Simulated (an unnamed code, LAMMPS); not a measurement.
# An extra electron or hole in a frame of liquid 1,3,5-triphenylbenzene from 473 K (84 atoms), part 2 of 4

Does an extra electron or hole in a frame of liquid 1,3,5-triphenylbenzene from 473 K (84 atoms) stay spread out, or do the atoms trap it?

unnamed code; Kohn-Sham DFT, RPBE+D4, PAW (set soft_2), plane waves.

The cell: 48 C and 36 H. The network of contacts between molecules at the start is that of the classical potential that made the cell. The Brillouin zone is sampled at Γ only, in a cell whose shortest periodic width is 10 Å. The liquid is relaxed first.

So far. Step 2 (Single point at the start): The r.m.s. force at the start is 1.4 eV/Å. Step 3 (Relaxation): The relaxation converged after 15 steps, 6.52 eV below its start, with a largest force component of 0.034 eV/Å.

### 4. Single point at the relaxed geometry

One more single point at the end of the walk gives the fuller output and checks the residual forces.

File input.yaml:

```yaml
crystal:
  lattice:
    - [9.95972, 0.0, 0.0]
    - [0.0, 9.95972, 0.0]
    - [0.0, 0.0, 9.95972]
  atoms:
    - { symbol: C, position: [0.21362, 0.8413, 0.90546] }
    - { symbol: C, position: [0.30135, 0.9343, 0.84786] }
    - { symbol: C, position: [0.2919, 0.0704, 0.88065] }
    - { symbol: C, position: [0.19297, 0.11319, 0.97045] }
    - { symbol: C, position: [0.10607, 0.02013, 0.02897] }
    - { symbol: C, position: [0.11587, 0.88245, 0.99858] }
    [... 72 atom lines left out ...]
    - { symbol: H, position: [0.44906, 0.51348, 0.30185] }
    - { symbol: H, position: [0.29974, 0.69391, 0.38423] }
    - { symbol: H, position: [0.2907, 0.7481, 0.6286] }
    - { symbol: H, position: [0.43673, 0.62202, 0.78888] }
    - { symbol: H, position: [0.58782, 0.44264, 0.7054] }
    - { symbol: H, position: [0.46184, 0.26216, 0.33103] }
kpoints:
  mp_grid: { grid: [1, 1, 1] }
hamiltonian:
  xc: rpbe
  dispersion: d4
scf:
  occupations: { method: fixed }
output:
  forces: true
  stress: true
  populations: true
  dos:
    method: { smearing: { sigma: 0.15 } }
    de: 0.1
    projected: { site_lists: { C: [C], H: [H] } }
  eigenvalues: true
  write_density: true
  write_potential: true
  volumetric_format: npy
  elf: true
```

Run with:

```bash
$ dft run input.yaml --threads 4 --pin off --max-ram 12288MiB --backend cpu --events-out ev --progress --plain --runs-dir out
```

Numbers of over 12 decimals in the logs are rounded to 6 here.

Output:

```text
[...]
Crystal: 84 atoms, lattice volume = 987.965 Å³
Basis set: ecut = 420 eV, 19309 PW (Γ), exchange–correlation on 144×144×144 points (8 copies of the dense FFT grid, shifted against one another)
Bands: 198, of which v1, the nominal top of the filled ones, is band 114 counted from 1 (113 counted from 0)
Symmetry: 1 space group operations
[...]
k-points: 1
[...]
SCF iter   1: F=—  HF=-12699.663026 eV  |F-HF|=—  |Δ(HF+E_count)|=         —  Δρ=4.26e-3  dr2=1.75e-1  ethr=1.77e-3  ⟨swp⟩=5.0  Hψ=685  notcnv=0  defer=82
[...]
SCF iter   9: F=-12699.662418 eV  HF=-12699.662418 eV  |F-HF|=7.25e-8  |Δ(HF+E_count)|=   1.05e-7  Δρ=2.06e-6  dr2=6.79e-8  ethr=4.39e-11  ⟨swp⟩=23.0  Hψ=2061  notcnv=0
SCF 1 converged in 9 iterations: F = -12699.662418 eV  dr2 = 6.79e-8
[...]
WARN: The input density's exchange-correlation potential varies sharply where the density is thin. Do not read a vacuum level from v_tot or v_xc, or from such a field of the output density. On a cell that repeats whose density bears no net charge and no dipole along the vacuum's axis use v_es (v_loc + v_h of the components); [...]
SCF converged after 9 iterations
Free energy (F): -12699.662418 eV
[...]
Internal energy: -12699.662418 eV  (E = F + TS)
E sigma→0 (E₀):  -12699.662418 eV
Fermi energy:    -0.215517 eV
[...]
--- Forces (eV/Å), atoms counted from 1 ---
  atom   1  C     -0.00348679     0.00034352    -0.00168778
  atom   2  C     -0.00092661    -0.00273559     0.00162569
  atom   3  C      0.00231854     0.00254971    -0.00462408
  atom   4  C     -0.00060172    -0.00525063     0.00408021
  atom   5  C      0.00259331     0.00162570    -0.00443680
  atom   6  C      0.00161872     0.00113999     0.00239081
  atom   7  C     -0.00015500    -0.00413250    -0.00534515
  atom   8  C      0.00167933     0.00199456     0.00037916
  atom   9  C      0.00594761     0.00178121     0.00423073
  atom  10  C      0.00070456     0.00372841     0.00161008
  atom  11  C     -0.00657766    -0.00691361    -0.01020453
  atom  12  C     -0.00975604    -0.00447282     0.01062985
  atom  13  C      0.00856740     0.00214285    -0.00639815
  atom  14  C      0.00942566     0.00191981     0.00109754
[...]
atom  83  H     -0.00388319     0.00521598    -0.00202706
  atom  84  H      0.00072675    -0.00335532    -0.00007026
  max |Σ_I F_I| component: 3.64e-5 eV/Å
--- Stress (GPa, compression-positive) ---
       -0.138453       0.119359       0.015568
        0.119361      -0.227654      -0.037122
        0.015570      -0.037119      -0.177707
  P = ⅓ Tr σ = -0.1813 GPa (-1.813 kbar)
--- Band table (eV) ---
[...]
--- Löwdin populations: 84 sites ---
  site symbol       q [e]
     0      C      4.1398
     1      C      4.1181
     2      C      4.1109
[...]
83      H      0.8093
  spilling = 0.012599 (of n_electrons = 228.000000)
```

It took 19 s on 4 threads of Intel Xeon at 2.80GHz (Skylake/Cascade Lake), shared host; peak memory 0.98 GiB.

The program notes that the exchange-correlation potential is rough where the density is thin.

Numbers from this run:

```
free energy                                      : -12699.6624 eV
free energy per atom                             : -151.1865 eV/atom
SCF cycles                                       : 9
pressure                                         : -0.1813 GPa
r.m.s. force component                           : 0.00669 eV/Å
longest force                                    : 0.03601 eV/Å
Fermi energy                                     : -0.2155 eV
gap (highest filled to lowest empty level) : 3.395 eV
spilling of the projection                       : 0.0126
```

Löwdin charges by element (they lack the spilled electrons, 0.034 e an atom on average):

```
element  coordination  atoms  mean charge (e)  spread   least    most
      C           all     48          -0.0833  0.0736  -0.145  0.0524
      H           all     36            0.191  0.0068   0.178   0.206
```

Density of states as counts of states in windows of 1 eV (from the Fermi level), total and the larger projections:

```
from (eV)  to (eV)  total   C p  H s  C s
      -18      -17    0.0   0.0  0.0  0.0
      -17      -16    6.6   0.9  0.4  5.2
      -16      -15    9.4   1.9  0.6  6.7
      -15      -14    6.3   1.9  0.4  4.0
      -14      -13   10.2   2.7  1.0  6.3
      -13      -12   15.4   4.6  1.5  9.1
      -12      -11    0.1   0.0  0.0  0.0
      -11      -10    7.9   4.3  0.8  2.6
      -10       -9   16.1   8.6  2.1  5.1
       -9       -8    8.4   5.1  1.1  2.0
       -8       -7    8.3   5.7  1.8  0.5
       -7       -6   14.8   9.7  3.2  1.7
       -6       -5   22.0  16.4  3.6  1.8
       -5       -4   24.1  18.8  4.5  0.5
       -4       -3   25.2  21.4  3.4  0.2
       -3       -2   21.1  16.4  4.5  0.1
       -2       -1   10.4  10.3  0.1  0.1
       -1        0   19.8  19.7  0.0  0.1
        0        1    1.8   1.8  0.0  0.0
        1        3    0.0   0.0  0.0  0.0
        3        4    9.6   9.0  0.1  0.1
        4        5   18.6  15.4  1.0  0.4
```

With fixed occupations the program's Fermi level is the highest filled level; weight inside the gap is the broadening of levels at its edges.

The levels nearest the highest filled one (over half full), pooled over k-points and spins:

```
level less the highest filled one (eV)  occupation
                                -0.597           2
                                -0.592           2
                                -0.284           2
                                -0.120           2
                               -0.0599           2
                                     0           2
                                  3.40           0
                                  3.52           0
                                  3.58           0
                                  3.63           0
                                  3.99           0
                                  4.10           0
```

ELF in the ac plane at fractional y = 0.243, with atoms of C and H within 0.2 Å of it. It is the smooth field of the valence electrons, not physical close to the nuclei.

Ten even steps from '0' (0.00 × 1e-1) to '9' (9.98 × 1e-1), each cell a mean:
```
0028999610000699986786322321
0005886200000167657876666542
0001331001310011236624886653
1000000014640000135536864674
4000000002430000025666767998
5000000000000000013444469999
2000011110000000001111148997
0000245446752000000000013421
1000366679996100000000000001
4200365379997000001122210135
6410254159984001112245544566
4520146567630013432246766862
3530025654100146641025525971
6630002331003566652014523885
5420000000058973353014776555
2210000000399994376224676311
0000000000499986687434554100
0000000000268854566433332000
0000000000012211233211110000
0000000000000000000000000000
0000011000000000000000000000
0002576410000145432221000000
0016999730001699975542000000
0038999830001899996664100000
```
Columns run along a (10.0 Å), rows up along c (10.0 Å). Atoms in or near the plane, at fractional coordinates: C at (0.73, 0.87), H at (0.92, 0.76), H at (0.56, 0.00), C at (0.84, 0.44), C at (0.98, 0.48), C at (0.25, 0.56), C at (0.57, 0.36), H at (0.46, 0.33).

Valence density in the ac plane at fractional y = 0.243, with atoms of C and H within 0.2 Å of it. It is the smooth field of the valence electrons, not physical close to the nuclei.

Ten even steps from '0' (0.0 e/Å³) to '9' (1.9 e/Å³), each cell a mean:
```
0000231000000013556642100000
0000010000000001135985321100
0000000000000000014899864310
0000000000000000002579987520
0000000000000000001234468851
0000000000000000000001124861
0000000000000000000000001220
0000000000000000000000000000
0000013333210000000000000000
1000147887610000000000000001
3210159985310000000000111123
8410135532000000000012344568
8510011110000001110013789999
4210000000000123431013798755
1000000000001357862112564211
0000000000003789983111221000
0000000000002445543111100000
0000000000000111111000000000
0000000000000000000000000000
0000000000000000000000000000
0000000000000000000000000000
0000000000000000000000000000
0000010000000001211100000000
0000242000000015654310000000
```
Columns run along a (10.0 Å), rows up along c (10.0 Å). Atoms in or near the plane, at fractional coordinates: C at (0.73, 0.87), H at (0.92, 0.76), H at (0.56, 0.00), C at (0.84, 0.44), C at (0.98, 0.48), C at (0.25, 0.56), C at (0.57, 0.36), H at (0.46, 0.33).

Between filled and empty levels lie 3.40 eV (at Γ alone); a semilocal functional tends to put such gaps too low. In a disordered cell it changes from sample to sample and from frame to frame. Mean Löwdin charges: C -0.08, H +0.19 e (they miss 1.3 % of the electrons, so they add up to more than the cell's charge). The largest share in the top eV of filled states is C p (100 % of the projected weight), and in the lowest eV of empty states C p (97 % of the projected weight).

### 5. An extra electron, atoms held

The electron count changes by one with the atoms held: a vertical process, on a uniform background, with spin and a narrow Fermi–Dirac smearing. Its energy against the neutral cell hangs on the program's zero of potential.

File input.yaml:

```yaml
crystal:
  lattice:
    - [9.95972, 0.0, 0.0]
    - [0.0, 9.95972, 0.0]
    - [0.0, 0.0, 9.95972]
  atoms:
    [... the 84 atom lines of step 4 ...]
total_charge: -1
kpoints:
  mp_grid: { grid: [1, 1, 1] }
hamiltonian:
  xc: rpbe
  dispersion: d4
scf:
  occupations: { method: fermi_dirac, width: 0.01 }
  lower_state_search: "off"
output:
  forces: true
  stress: true
  populations: true
  dos:
    method: { smearing: { sigma: 0.1 } }
    de: 0.1
    projected: { site_lists: { C: [C], H: [H] } }
  eigenvalues: true
  write_density: true
  write_potential: true
  volumetric_format: npy
magnetization:
  spin_polarized: true
  initial_magnetization: 1
```

Output:

```text
[...]
Crystal: 84 atoms, lattice volume = 987.965 Å³
Basis set: ecut = 420 eV, 19309 PW (Γ), exchange–correlation on 144×144×144 points (8 copies of the dense FFT grid, shifted against one another)
Bands: 199, of which v1, the nominal top of the filled ones, is band 115 counted from 1 (114 counted from 0)
Symmetry: 1 space group operations
[...]
k-points: 1
[...]
Starting moments: Σ|m| = 1 μB on 84 of 84 sites
[...]
SCF iter   1: F=—  HF=-12738.144421 eV  |F-HF|=—  |Δ(HF+E_count)|=         —  Δρ=5.33e-2 (↑5.26e-2 ↓5.33e-2)  dr2=1.18e2  dr2_m=8.84e-3  M=0.502 μB ∫|m|=0.513 μB  β_m=0.30  ethr=3.10e-3  ⟨swp⟩=5.0  Hψ=1614  notcnv=0  defer=120
[...]
spin=Collinear: Kerker preconditioning applied to the charge; magnetization (m = ρ↑ − ρ↓) channel mixes plain (no charge-response kernel on spin).
SCF iter   2: F=—  HF=-12721.035251 eV  |F-HF|=—  |Δ(HF+E_count)|=    1.71e1  Δρ=3.87e-2 (↑3.82e-2 ↓3.87e-2)  dr2=6.78e1  dr2_m=1.02e-2  M=0.766 μB ∫|m|=0.778 μB  β_m=0.30  ethr=3.10e-3  ⟨swp⟩=3.0  Hψ=718  notcnv=0  defer=138
[...]
spin=Collinear: Resta preconditioning applied to the charge; magnetization (m = ρ↑ − ρ↓) channel mixes plain (no charge-response kernel on spin).
SCF iter   3: F=—  HF=-12695.400151 eV  |F-HF|=—  |Δ(HF+E_count)|=    2.56e1  Δρ=9.96e-3 (↑9.78e-3 ↓9.96e-3)  dr2=3.65e0  dr2_m=7.51e-3  M=0.859 μB ∫|m|=0.885 μB  β_m=0.30  ethr=3.10e-3  ⟨swp⟩=4.0  Hψ=1160  notcnv=0  defer=146
SCF iter   4: F=—  HF=-12696.226781 eV  |F-HF|=—  |Δ(HF+E_count)|=   8.27e-1  Δρ=5.06e-3 (↑5.06e-3 ↓4.85e-3)  dr2=1.37e0  dr2_m=1.16e-2  M=0.939 μB ∫|m|=0.983 μB  β_m=0.30  ethr=1.60e-3  ⟨swp⟩=2.0  Hψ=272  notcnv=0  defer=146
[...]
SCF iter   8: F=—  HF=-12696.711458 eV  |F-HF|=—  |Δ(HF+E_count)|=   1.68e-2  Δρ=4.67e-4 (↑4.67e-4 ↓4.47e-4)  dr2=3.45e-3  dr2_m=1.14e-3  M=0.998 μB ∫|m|=1.111 μB  β_m=0.30  ethr=6.46e-6  ⟨swp⟩=3.5  Hψ=445  notcnv=0  defer=145
[...]
spin-set hold released at iteration 8 (site moments contracting): the magnetisation degrees of freedom join the quasi-Newton model from the next iteration; the mixer history was flushed
SCF iter   9: F=—  HF=-12696.712837 eV  |F-HF|=—  |Δ(HF+E_count)|=   1.38e-3  Δρ=4.09e-4 (↑4.09e-4 ↓3.40e-4)  dr2=2.32e-3  dr2_m=8.65e-4  M=0.999 μB ∫|m|=1.126 μB  β_m=0.46  ethr=1.51e-6  ⟨swp⟩=2.5  Hψ=359  notcnv=0  defer=145
SCF iter  10: F=—  HF=-12696.713206 eV  |F-HF|=—  |Δ(HF+E_count)|=   3.69e-4  Δρ=2.86e-4 (↑2.86e-4 ↓2.34e-4)  dr2=2.26e-3  dr2_m=3.82e-4  M=0.999 μB ∫|m|=1.143 μB  β_m=0.44  ethr=1.01e-6  ⟨swp⟩=2.5  Hψ=444  notcnv=0  defer=145
[...]
SCF iter  18: F=-12696.712539 eV  HF=-12696.712539 eV  |F-HF|=1.07e-9  |Δ(HF+E_count)|=   3.48e-9  Δρ=2.60e-7 (↑2.60e-7 ↓2.40e-7)  dr2=1.76e-9  dr2_m=3.74e-10  M=1.000 μB ∫|m|=1.188 μB  β_m=0.78  ethr=2.34e-12  ⟨swp⟩=6.0  Hψ=2095  notcnv=0
SCF iter  19: F=-12696.712539 eV  HF=-12696.712539 eV  |F-HF|=5.29e-10  |Δ(HF+E_count)|=  4.58e-10  Δρ=1.52e-7 (↑1.52e-7 ↓1.02e-7)  dr2=7.23e-10  dr2_m=8.59e-11  M=1.000 μB ∫|m|=1.188 μB  ethr=1.00e-12  ⟨swp⟩=5.5  Hψ=1724  notcnv=0
SCF 1 converged in 19 iterations: F = -12696.712539 eV  dr2 = 7.23e-10
[...]
SCF converged after 19 iterations
Magnetization: 0.9998 μB (114.9999 up, 114.0001 down)
Absolute magnetization: 1.1876 μB (∫|ρ↑−ρ↓|, with the PAW one-centre terms)
[...]
Per-site moments (μB) at R_I (Å): [(0.00631402, 0.449621), (-0.00147856, 0.449318), (0.011135, 0.449160), (0.000271392, 0.449710), (0.00214255, 0.449315), [...]
Free energy (F): -12696.712539 eV
[...]
Internal energy: -12696.712207 eV  (E = F + TS)
E sigma→0 (E₀):  -12696.712373 eV
Entropy (-TS):   -0.000331 eV (-0.004 meV/atom)
Fermi energy:    3.294555 eV
[...]
Σ components = -12696.712539   (vs F -12696.712539, Δ=0.00e0)
--- Forces (eV/Å), atoms counted from 1 ---
  atom   1  C      0.26445402     0.01860483    -0.28057103
  atom   2  C     -0.11296220    -0.16340667     0.02678499
  atom   3  C      0.21658301     0.14201764    -0.16378945
  atom   4  C     -0.17242425    -0.04694319     0.17923966
[...]
atom  84  H      0.00165618    -0.01457709     0.01350247
  max |Σ_I F_I| component: 2.14e-6 eV/Å
--- Stress (GPa, compression-positive) ---
       -0.278632       0.097519      -0.012108
        0.097521      -0.380734       0.171617
       -0.012106       0.171621      -0.094375
  P = ⅓ Tr σ = -0.2512 GPa (-2.512 kbar)
--- Band table (eV) ---
[...]
--- Löwdin populations: 84 sites ---
  site symbol       q [e]    m [muB]
     0      C      4.1632     0.0334
     1      C      4.1285    -0.0071
     2      C      4.1458     0.0572
[...]
83      H      0.8179    -0.0013
  spilling = 0.012539 (of n_electrons = 229.000000)
```

It took 40 s on 4 threads; peak memory 1.5 GiB.

An extra electron, atoms held: the energy stands 2.95 eV above that of the reference, with a moment of 1.00 μB.

The levels nearest the highest filled one (over half full), pooled over k-points and spins:

```
level less the highest filled one (eV)  occupation
                                 -3.37           1
                                 -3.35           1
                                 -3.30           1
                                     0       0.998
                                 0.122       0.002
                                 0.154           0
                                 0.164           0
                                 0.180           0
```

Spin density in the ac plane at fractional y = 0.243, with atoms of C and H within 0.2 Å of it.

Values in units of 1e-2 e/Å³, 13 rows by 16 columns, each cell a mean:
```
 0.1  0.1  0.0  0.0  0.0  0.0  0.0  0.0  0.0  0.0 -0.1  0.1  0.5  0.0  0.1  0.1
 0.1  0.0  0.0  0.0  0.0  0.0  0.0  0.0  0.0  0.0  0.6  2.3  0.7  0.0  0.4  0.3
 0.0  0.0  0.0  0.0  0.0  0.0  0.0  0.0  0.0  0.1  0.6  1.5  0.3  0.0  0.1  0.1
 0.0  0.0  0.0  0.1  0.1  0.1  0.0  0.0  0.0  0.0  0.1  0.1  0.0  0.0  0.0  0.0
 0.0  0.0  0.0  0.4  0.5  0.0  0.0  0.0  0.0  0.0  0.0  0.0  0.0  0.1  0.1  0.1
 0.1  0.0  0.0  0.5  1.1  0.3  0.0  0.0  0.0  0.0  0.0  0.0  0.2  0.4  0.6  0.8
 0.4  0.0  0.0  0.2  1.0  0.4  0.1  0.0  0.0  0.0  0.0  0.0  0.2  0.8  0.3  1.2
 0.5  0.0  0.0  0.0  0.0  0.0  0.0  0.2  1.6  1.6  0.0  0.0 -0.1 -0.2  0.3  0.9
 0.0  0.0  0.0  0.0  0.0  0.0  0.0  0.0  0.5  1.3  0.2  0.0  0.4  0.2  0.0  0.0
 0.0  0.0  0.0  0.0  0.0  0.0  0.0  0.0  0.3  0.8  0.3  0.0  0.3  0.3  0.1  0.0
 0.0  0.0  0.0  0.0  0.0  0.0  0.0  0.0  0.1  0.2  0.1  0.0  0.0  0.0  0.0  0.0
 0.0  0.0  0.0  0.0  0.0  0.0  0.0  0.0  0.0  0.0  0.0  0.0  0.0  0.0  0.0  0.0
 0.0  0.0  0.0  0.0  0.0  0.0  0.0  0.0  0.0  0.0 -0.2 -0.2  0.0  0.0  0.0  0.0
```
Columns run along a (10.0 Å), rows up along c (10.0 Å). Atoms in or near the plane, at fractional coordinates: C at (0.73, 0.87), H at (0.92, 0.76), H at (0.56, 0.00), C at (0.84, 0.44), C at (0.98, 0.48), C at (0.25, 0.56), C at (0.57, 0.36), H at (0.46, 0.33).

(Continued in part 3 of 4.)

[Logs are printed without paths, hosts, clocks, repeated set-up lines and the standing remarks that a program may print on its own settings, such as how far it seeks lower states.]

[Hosts, paths, dates, database ids (printed as entryN), source tags and the programs' standing remarks are cut or masked in the printed files.]
